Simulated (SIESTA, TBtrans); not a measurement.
## Green-function transport: 1 layer of Ag in Pt(100), on the host's in-plane sites, first of a series

How does the conductance change along a series of junctions, the first being 1 layer of Ag in Pt(100), on the host's in-plane sites? The current runs along the third cell vector; the first and last atoms are layers of the leads.

Main program and level: SIESTA 5.4.2 and TBtrans 5.4.2; PBE, numerical atomic orbitals (SZP), PseudoDojo norm-conserving files converted to PSML; Green functions with half-infinite leads, in the first sound run; inputs show where later runs differ.

### 1. Set-up

The cell holds 14 atoms: 13 Pt and 1 Ag. Its edges and angles: a = 2.807 Å, b = 2.807 Å, c = 28.072 Å, α = 90.0°, β = 90.0°, γ = 90.0°. Regions: left electrode layer, 4 atoms (4 Pt); scattering region, 6 atoms (5 Pt and 1 Ag); right electrode layer, 4 atoms (4 Pt). The structure's axis is c.

Coordinates:

```xyz
14
Lattice="2.8072 0.0000 0.0000 0.0000 2.8072 0.0000 0.0000 0.0000 28.0724" Properties=species:S:1:pos:R:3 pbc="T T T"
Pt    0.0000    0.0000    0.9925
Pt    1.4036    1.4036    2.9775
Pt    0.0000    0.0000    4.9625
Pt    1.4036    1.4036    6.9475
Pt    0.0000    0.0000    8.9325
Pt    1.4036    1.4036   10.9175
Ag    0.0000    0.0000   13.0437
Pt    1.4036    1.4036   15.1699
Pt    0.0000    0.0000   17.1549
Pt    1.4036    1.4036   19.1399
Pt    0.0000    0.0000   21.1249
Pt    1.4036    1.4036   23.1099
Pt    0.0000    0.0000   25.0949
Pt    1.4036    1.4036   27.0799
```

### 2. Bulk run of the lead

First the electrode alone: a periodic run of one principal layer, saved for the self-energies. Its Fermi level is the reference for all that follows.

ELEC.fdf reads:

```
SystemLabel ELEC
NumberOfAtoms 4
NumberOfSpecies 2
%block ChemicalSpeciesLabel
  1 78 Pt
  2 47 Ag
%endblock ChemicalSpeciesLabel
LatticeConstant 1.0 Ang
%block LatticeVectors
  2.807214 0.000000 0.000000
  0.000000 2.807214 0.000000
  0.000000 0.000000 7.940000
%endblock LatticeVectors
AtomicCoordinatesFormat Ang
%block AtomicCoordinatesAndAtomicSpecies
  0.000000 0.000000 0.992500 1
  1.403607 1.403607 2.977500 1
  0.000000 0.000000 4.962500 1
  1.403607 1.403607 6.947500 1
%endblock AtomicCoordinatesAndAtomicSpecies
XC.Functional GGA
XC.Authors PBE
PAO.BasisSize SZP
PAO.EnergyShift 0.01 Ry
PAO.SplitNorm 0.15
Mesh.Cutoff 300 Ry
ElectronicTemperature 300 K
Spin non-polarized
MaxSCFIterations 200
SCF.MustConverge true
SCF.DM.Tolerance 0.0001
SCF.H.Tolerance 0.001 eV
SCF.Mixer.Method Pulay
SCF.Mixer.Weight 0.05
SCF.Mixer.History 10
WriteMullikenPop 1
%block kgrid.MonkhorstPack
  10 0 0 0.0
  0 10 0 0.0
  0 0 12 0.0
%endblock kgrid.MonkhorstPack
Diag.ParallelOverK true
TS.HS.Save true
```

Started as:

```bash
$ OMP_NUM_THREADS=1 mpirun -n 4 siesta ELEC.fdf > s0.lead.out
```

What it wrote:

```text
[set-up: chosen lines alone; mixer, timer, moment and ruler lines and repeats of a warning are left out throughout]
                           *  WELCOME TO SIESTA  *
reinit: Reading from file ELEC.fdf
reinit: System Label: ELEC
Semicore shell(s) with  8 electrons included in the valence for Pt
Semicore shell(s) with  8 electrons included in the valence for Ag
%block PAO.Basis                 # Define Basis set
# WARNING: This information might be incomplete!
Pt                    5                    # Species label, number of l-shells
 n=5   0   1                         # n, l, Nzeta
   2.496
   1.000
 n=6   0   1                         # n, l, Nzeta
   6.393
   1.000
 n=5   1   1                         # n, l, Nzeta
   2.949
   1.000
 n=6   1   1                         # n, l, Nzeta
   6.393
   1.000
 n=5   2   1                         # n, l, Nzeta
   4.859
   1.000
Ag                    5                    # Species label, number of l-shells
 n=4   0   1                         # n, l, Nzeta
   2.481
   1.000
 n=5   0   1                         # n, l, Nzeta
   6.899
   1.000
 n=4   1   1                         # n, l, Nzeta
   2.799
   1.000
 n=5   1   1                         # n, l, Nzeta
   6.899
   1.000
 n=4   2   1                         # n, l, Nzeta
   4.369
   1.000
%endblock PAO.Basis
siesta: System type = bulk
initatomlists: Number of atoms, orbitals, and projectors:      4    52   128
redata: Spin configuration                          = none
redata: Mesh Cutoff                                 =   300.0000 Ry
redata: Max. number of SCF Iter                     =      200
Total number of electrons:    72.000000
siesta: k-grid: Number of k-points = 660
Attempting to read DM from file... Failed...
InitMesh: MESH = 30 x 30 x 90 = 81000
InitMesh: Mesh cutoff (required, used) =   300.000   315.641 Ry
[...]
iscf     Eharris(eV)        E_KS(eV)     FreeEng(eV)     dDmax    Ef(eV) dHmax(eV)
   scf:    1   -14199.419505   -14205.001812   -14205.017564  0.682407  0.461000  7.746716
   scf:    2   -14206.270399   -14205.641083   -14205.656908  0.016537  0.251725  7.135895
   scf:    3   -14211.334233   -14209.253633   -14209.269629  0.148033 -2.200257  0.173756
   scf:    4   -14209.244231   -14209.253530   -14209.269146  0.010722 -2.036973  0.344305
   scf:    5   -14209.260170   -14209.258870   -14209.274765  0.008828 -2.185599  0.085080
   scf:    6   -14209.259268   -14209.259306   -14209.275136  0.002542 -2.142851  0.044872
   scf:    7   -14209.259484   -14209.259404   -14209.275249  0.000606 -2.152331  0.018808
mix: Pulay -- inversion failed, > SVD [rank/size] 3 / 6
   scf:    8   -14209.259430   -14209.259420   -14209.275273  0.000320 -2.157633  0.003504
   scf:    9   -14209.259419   -14209.259420   -14209.275274  0.000061 -2.158627  0.000814
SCF Convergence by DM+H criterion
max |DM_out - DM_in|         :     0.0000606974
max |H_out - H_in|      (eV) :     0.0008138760
SCF cycle converged after 9 iterations
[...]
siesta: E_KS(eV) =           -14209.2594
[...]
Max    0.001931    constrained
[...]
siesta: Final energy (eV):
siesta:  Band Struct. =   -2344.704191
siesta:       Kinetic =    4040.186323
siesta:       Hartree =    2118.066687
siesta:         Edftu =       0.000000
siesta:       Eso     =       0.000000
siesta:    Ext. field =       0.000000
siesta:         Exch. =   -2425.896032
siesta:         Corr. =    -156.969128
siesta:     Bulk bias =       0.000000
siesta:   Exch.-corr. =   -2582.865160
siesta:  Ion-electron =   -8770.289475
siesta:       Ion-ion =   -9014.357795
siesta:       Ekinion =       0.000000
siesta: D3 dispersion =       0.000000
siesta:         Total =  -14209.259420
siesta:         Fermi =      -2.158627
[...]
WARNING: BASIS_ENTHALPY and BASIS_HARRIS_ENTHALPY files are deprecated. They will be removed in future releases.
[...]
Mulliken Atomic Populations:
Atom #   charge [q] valence [e]  Species
     1    -0.000000   18.000000  Pt
     2     0.000000   18.000000  Pt
     3    -0.000000   18.000000  Pt
     4     0.000000   18.000000  Pt
--------------------
 Total     0.000000
[...]
Job completed
Job completed
```

Elapsed: 9.2 s, on 4 MPI ranks of Intel Xeon Platinum 8559C (Emerald Rapids), shared host; peak memory 0.69 GiB.

This step gave:

```yaml
free_energy: -14209.2753 eV
fermi_energy: -2.159 eV
orbitals: 52
largest_coupling_past_the_next_principal_layer: 0 eV
```

SIESTA lists orbital radii in bohr. The longest on the lead's atoms, 6.39 bohr, is 3.38 Å, so two such orbitals overlap up to 6.77 Å; the nearest atoms of layers two apart are 10.12 Å apart. The projectors of the pseudopotentials let the Hamiltonian reach a little farther than the overlap.

A principal layer may touch only the next one. The stored Hamiltonian has no element past the next layer.

### 3. Self-consistent junction, 0 V, 14 atoms, case layers 1

This step: PBE, numerical atomic orbitals (SZP), PseudoDojo norm-conserving files converted to PSML; periodic run of the junction (SIESTA 5.4.2).

The junction runs as a periodic cell, and its Hamiltonian is saved for the transmission.

DEV.fdf reads:

```
SystemLabel DEV
NumberOfAtoms 14
NumberOfSpecies 2
%block ChemicalSpeciesLabel
  1 78 Pt
  2 47 Ag
%endblock ChemicalSpeciesLabel
LatticeConstant 1.0 Ang
%block LatticeVectors
  2.807214 0.000000 0.000000
  0.000000 2.807214 0.000000
  0.000000 0.000000 28.072427
%endblock LatticeVectors
AtomicCoordinatesFormat Ang
%block AtomicCoordinatesAndAtomicSpecies
  0.000000 0.000000 0.992500 1
  1.403607 1.403607 2.977500 1
  0.000000 0.000000 4.962500 1
  1.403607 1.403607 6.947500 1
  0.000000 0.000000 8.932500 1
  1.403607 1.403607 10.917500 1
  0.000000 0.000000 13.043713 2
  1.403607 1.403607 15.169927 1
  0.000000 0.000000 17.154927 1
  1.403607 1.403607 19.139927 1
  0.000000 0.000000 21.124927 1
  1.403607 1.403607 23.109927 1
  0.000000 0.000000 25.094927 1
  1.403607 1.403607 27.079927 1
%endblock AtomicCoordinatesAndAtomicSpecies
XC.Functional GGA
XC.Authors PBE
PAO.BasisSize SZP
PAO.EnergyShift 0.01 Ry
PAO.SplitNorm 0.15
Mesh.Cutoff 300 Ry
ElectronicTemperature 300 K
Spin non-polarized
MaxSCFIterations 200
SCF.MustConverge true
SCF.DM.Tolerance 0.0001
SCF.H.Tolerance 0.001 eV
SCF.Mixer.Method Pulay
SCF.Mixer.Weight 0.05
SCF.Mixer.History 10
WriteMullikenPop 1
%block kgrid.MonkhorstPack
  10 0 0 0.0
  0 10 0 0.0
  0 0 2 0.0
%endblock kgrid.MonkhorstPack
%block TS.Elecs
  Left
  Right
%endblock TS.Elecs
%block TS.Elec.Left
  HS ELEC.TSHS
  chemical-potential Left
  semi-inf-direction -A3
  electrode-position 1
  bulk true
  Eta 0.0001 eV
  Out-of-core true
  tbt.Out-of-core false
%endblock TS.Elec.Left
%block TS.Elec.Right
  HS ELEC.TSHS
  chemical-potential Right
  semi-inf-direction +A3
  electrode-position end -1
  bulk true
  Eta 0.0001 eV
  Out-of-core true
  tbt.Out-of-core false
%endblock TS.Elec.Right
%block TS.ChemPots
  Left
  Right
%endblock TS.ChemPots
%block TS.ChemPot.Left
  mu V/2
  contour.eq
    begin
      C-Left
      T-Left
    end
%endblock TS.ChemPot.Left
%block TS.Contour.C-Left
  part circle
  from -120.0 eV + V/2 to -10 kT + V/2
  points 40
  method g-legendre
%endblock TS.Contour.C-Left
%block TS.Contour.T-Left
  part tail
  from prev to inf
  points 10
  method g-fermi
%endblock TS.Contour.T-Left
%block TS.ChemPot.Right
  mu -V/2
  contour.eq
    begin
      C-Right
      T-Right
    end
%endblock TS.ChemPot.Right
%block TS.Contour.C-Right
  part circle
  from -120.0 eV - V/2 to -10 kT - V/2
  points 40
  method g-legendre
%endblock TS.Contour.C-Right
%block TS.Contour.T-Right
  part tail
  from prev to inf
  points 10
  method g-fermi
%endblock TS.Contour.T-Right
TS.Elecs.Neglect.Principal true
TS.Contours.Eq.Pole 2.5 eV
%block TS.Contours.nEq
  neq
%endblock TS.Contours.nEq
%block TS.Contour.nEq.neq
  part line
  from -|V|/2 - 5 kT to |V|/2 + 5 kT
  delta 0.02 eV
  method mid-rule
%endblock TS.Contour.nEq.neq
Diag.ParallelOverK true
SaveElectrostaticPotential true
DM.UseSaveDM true
SolutionMethod diagon
TS.HS.Save true
```

Started as:

```bash
$ OMP_NUM_THREADS=1 mpirun -n 4 siesta DEV.fdf > s0.scf0.out
```

What it wrote:

```text
[set-up: chosen lines alone; mixer, timer, moment and ruler lines and repeats of a warning are left out throughout]
                           *  WELCOME TO SIESTA  *
reinit: Reading from file DEV.fdf
reinit: System Label: DEV
Semicore shell(s) with  8 electrons included in the valence for Pt
Semicore shell(s) with  8 electrons included in the valence for Ag
# WARNING: This information might be incomplete!
siesta: System type = bulk
initatomlists: Number of atoms, orbitals, and projectors:     14   182   434
redata: Spin configuration                          = none
redata: Mesh Cutoff                                 =   300.0000 Ry
redata: Max. number of SCF Iter                     =      200
Total number of electrons:   253.000000
siesta: k-grid: Number of k-points = 116
Attempting to read DM from file... Failed...
InitMesh: MESH = 30 x 30 x 300 = 270000
InitMesh: Mesh cutoff (required, used) =   300.000   315.635 Ry
[...]
iscf     Eharris(eV)        E_KS(eV)     FreeEng(eV)     dDmax    Ef(eV) dHmax(eV)
   scf:    1   -50262.611432   -50349.068408   -50349.132534  0.683074  0.410227 48.368576
   scf:    2   -42467.642679   -47922.516986   -47922.543523  0.677456  0.613466434.176401
   scf:    3   -50524.299940   -50380.114722   -50380.167838  0.618974  0.146745 20.131496
   scf:    4   -50382.848745   -50383.690466   -50383.745741  0.051842  0.053238 11.363280
   scf:    5   -49893.142271   -50230.922482   -50230.967731  0.257954 -0.984234116.061035
   scf:    6   -50075.499985   -50156.723420   -50156.763245  0.045673 -1.039382138.964981
   scf:    7   -50357.573472   -50272.827473   -50272.873243  0.090153 -1.376358 96.906573
   scf:    8   -50430.170104   -50375.653646   -50375.704486  0.116197 -1.788204 40.831981
   scf:    9   -50394.416946   -50386.345236   -50386.396500  0.054495 -2.136048 27.796107
   scf:   10   -50390.303543   -50388.576478   -50388.627539  0.022050 -2.192840 25.030479
   scf:   11   -50399.546801   -50395.517775   -50395.569306  0.035337 -2.207808 10.276246
   scf:   12   -50395.580399   -50396.743265   -50396.795955  0.026552 -2.218447  3.211976
   scf:   13   -50396.861269   -50396.896534   -50396.948796  0.009891 -2.223782  0.395383
   scf:   14   -50396.904009   -50396.901081   -50396.953429  0.001340 -2.221919  0.274010
   scf:   15   -50396.873552   -50396.894597   -50396.947053  0.003624 -2.228160  0.849410
   scf:   16   -50396.906987   -50396.906979   -50396.959361  0.003609 -2.225572  0.207747
   scf:   17   -50396.908445   -50396.907874   -50396.960286  0.001342 -2.229132  0.106468
   scf:   18   -50396.908858   -50396.908596   -50396.961014  0.001637 -2.234188  0.098502
   scf:   19   -50396.908616   -50396.908714   -50396.961137  0.000639 -2.234082  0.082843
   scf:   20   -50396.908686   -50396.908755   -50396.961182  0.000516 -2.236293  0.024221
   scf:   21   -50396.908752   -50396.908767   -50396.961197  0.000195 -2.236811  0.025706
   scf:   22   -50396.908850   -50396.908820   -50396.961257  0.000363 -2.237415  0.011943
   scf:   23   -50396.908906   -50396.908866   -50396.961308  0.000195 -2.236845  0.011397
   scf:   24   -50396.908897   -50396.908883   -50396.961327  0.000108 -2.236619  0.010668
   scf:   25   -50396.908892   -50396.908888   -50396.961334  0.000058 -2.236805  0.008721
   scf:   26   -50396.908895   -50396.908893   -50396.961347  0.000277 -2.238545  0.011197
   scf:   27   -50396.908891   -50396.908893   -50396.961348  0.000077 -2.239115  0.006000
   scf:   28   -50396.908893   -50396.908893   -50396.961349  0.000027 -2.239221  0.001877
   scf:   29   -50396.908893   -50396.908893   -50396.961349  0.000009 -2.239254  0.002323
   scf:   30   -50396.908893   -50396.908893   -50396.961349  0.000009 -2.239258  0.002379
   scf:   31   -50396.908894   -50396.908894   -50396.961349  0.000011 -2.239300  0.002499
   scf:   32   -50396.908895   -50396.908894   -50396.961349  0.000029 -2.239419  0.000861
SCF Convergence by DM+H criterion
max |DM_out - DM_in|         :     0.0000288693
max |H_out - H_in|      (eV) :     0.0008607334
SCF cycle converged after 32 iterations
[...]
siesta: E_KS(eV) =           -50396.9089
[...]
Max    0.122199    constrained
[...]
siesta: Final energy (eV):
siesta:  Band Struct. =   -8225.775813
siesta:       Kinetic =   14567.345314
siesta:       Hartree =    7914.932668
siesta:         Edftu =       0.000000
siesta:       Eso     =       0.000000
siesta:    Ext. field =       0.000000
siesta:         Exch. =   -8478.979931
siesta:         Corr. =    -544.455088
siesta:     Bulk bias =       0.000000
siesta:   Exch.-corr. =   -9023.435020
siesta:  Ion-electron =  -32081.886391
siesta:       Ion-ion =  -31773.865466
siesta:       Ekinion =       0.000000
siesta: D3 dispersion =       0.000000
siesta:         Total =  -50396.908894
siesta:         Fermi =      -2.239419
siesta: Atomic forces (eV/Ang):
siesta:      1    0.000000   -0.000000    0.015014
siesta:      2    0.000000   -0.000000    0.026512
siesta:      3   -0.000000    0.000000    0.017158
siesta:      4   -0.000000   -0.000000   -0.073105
siesta:      5    0.000000   -0.000000    0.041849
siesta:      6    0.000000   -0.000000    0.110186
siesta:      7   -0.000000   -0.000000   -0.000757
siesta:      8   -0.000000    0.000000   -0.122199
siesta:      9    0.000000    0.000000   -0.036752
siesta:     10   -0.000000    0.000000    0.071181
siesta:     11    0.000000   -0.000000   -0.016119
siesta:     12   -0.000000   -0.000000   -0.020284
siesta:     13   -0.000000    0.000000   -0.028704
siesta:     14   -0.000000   -0.000000    0.008578
siesta: ----------------------------------------
siesta:    Tot   -0.000000   -0.000000   -0.007442
[...]
WARNING: BASIS_ENTHALPY and BASIS_HARRIS_ENTHALPY files are deprecated. They will be removed in future releases.
[...]
Mulliken Atomic Populations:
Atom #   charge [q] valence [e]  Species
     1    -0.000070   18.000070  Pt
     2     0.000101   17.999899  Pt
     3    -0.000112   18.000112  Pt
     4     0.001541   17.998459  Pt
     5    -0.011802   18.011802  Pt
     6     0.005036   17.994964  Pt
     7     0.011125   18.988875  Ag
     8     0.005015   17.994985  Pt
     9    -0.011800   18.011800  Pt
    10     0.001583   17.998417  Pt
    11    -0.000123   18.000123  Pt
    12     0.000110   17.999890  Pt
    13    -0.000121   18.000121  Pt
    14    -0.000485   18.000485  Pt
--------------------
 Total     0.000000
[...]
Job completed
Job completed
```

Elapsed: 48 s, on 4 MPI ranks; peak memory 0.83 GiB.

This step gave:

```yaml
free_energy: -50396.9613 eV
fermi_energy: -2.239 eV
orbitals: 182
lead_step: -0.003923 eV
```

This run is periodic; the leads' self-energies come in only at the next step. Counted from each run's Fermi level, the end layer's on-site energies lie 0.0039 eV from those of the bulk electrode, a small step on average.

(Continued in part 2 of 4.)

[Logs are printed without paths, hosts, clocks, repeated set-up lines and the standing remarks that a program may print on its own settings, such as how far it seeks lower states.]

[Hosts, paths, dates, database ids (printed as entryN), source tags and the programs' standing remarks are cut or masked in the printed files.]

[The hand estimate by Mott's formula is printed only where it lies within 25 % of the full integral.]
